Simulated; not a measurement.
# Ag(110): dipole of the cell against applied field, fitted and tested on a withheld row

System: Ag(110), 7 Ag in the cell. Cell as run: a = 4.090, b = 2.892, c = 26.676 Å, angles 90.0, 90.0, 90.0°, 7 atoms. From the study “How Ag(110) screens a field”.

Method: plane-wave DFT, PBE, built-in PAW; screening of a field by a metal slab. The program's warnings: xc potential rough in thin density. The atoms are held at bulk positions with the tabulated experimental lattice constant.

Computed values, one withheld:

| applied field (V/Å) | dipole of the cell (e·Å) |
| --- | --- |
| -0.2 | -0.1508 |
| -0.1 | ? |
| -0.05 | -0.0377 |
| 0 | 0.0000 |
| 0.05 | 0.0377 |
| 0.1 | 0.0754 |
| 0.2 | 0.1508 |
| 0.4 | 0.3018 |

What dipole of the cell should the row at applied field = -0.1 V/Å hold? Fit a suitable law to the other rows.

**Law.** In a weak field the induced dipole is proportional to the field, so the points should lie on a straight line whose intercept is the permanent dipole. In symbols, p = c0 + c1 F, with dipole of the cell in e·Å.

**Fit.** Least squares on 7 rows: the means are 0.0714286 for F and 0.0538857 for the value; the sums about the means are Sxx = 0.219286 and Sxy = 0.165407. So c1 = Sxy/Sxx = 0.7543 and c0 = 0.0538857 − c1 × 0.0714286 = 7.1661e-6.

```csv
applied field (V/Å),computed,fit,computed − fit
-0.2,-0.1508,-0.15085,0.00005
-0.05,-0.0377,-0.03771,0.00001
0,0.0000,0.00001,-0.00001
0.05,0.0377,0.03772,-0.00002
0.1,0.0754,0.07544,-0.00004
0.2,0.1508,0.15087,-0.00007
0.4,0.3018,0.30173,0.00007
```

The slope, 0.754 e Å²/V, is the response of the cell; times 14.40 eV Å it is a polarisability volume α of 10.9 Å³. Over the cell's area of 11.83 Å², 4πα/A = 11.5 Å, which in a slab model is d (1 − 1/ε).

**Prediction.** At applied field = -0.1 V/Å the law predicts -0.07542 e·Å. The computed value is -0.0754 e·Å, within one unit of its last digit of the prediction. The row lies between fitted rows, so this is an interpolation. The miss is of the size of the rounding of the printed values.

Measured cost of this study's runs, whether or not they are used above (SCF, PBE, Ag, 7 atoms, k-mesh 12×18×1, cutoff 420 eV): 8 runs, 45 to 52 s each, on 4 threads of Intel Xeon Platinum 8488C (Sapphire Rapids), shared host.

[Logs are printed without paths, hosts, clocks, repeated set-up lines and the standing remarks that a program may print on its own settings, such as how far it seeks lower states.]

[Hosts, paths, dates, database ids (printed as entryN), source tags and the programs' standing remarks are cut or masked in the printed files.]

[Maps of the electrostatic potential energy from the program leave out the sawtooth potential of an applied field or a dipole correction, so their vacuum need not be flat; planar profiles and work functions include it.]
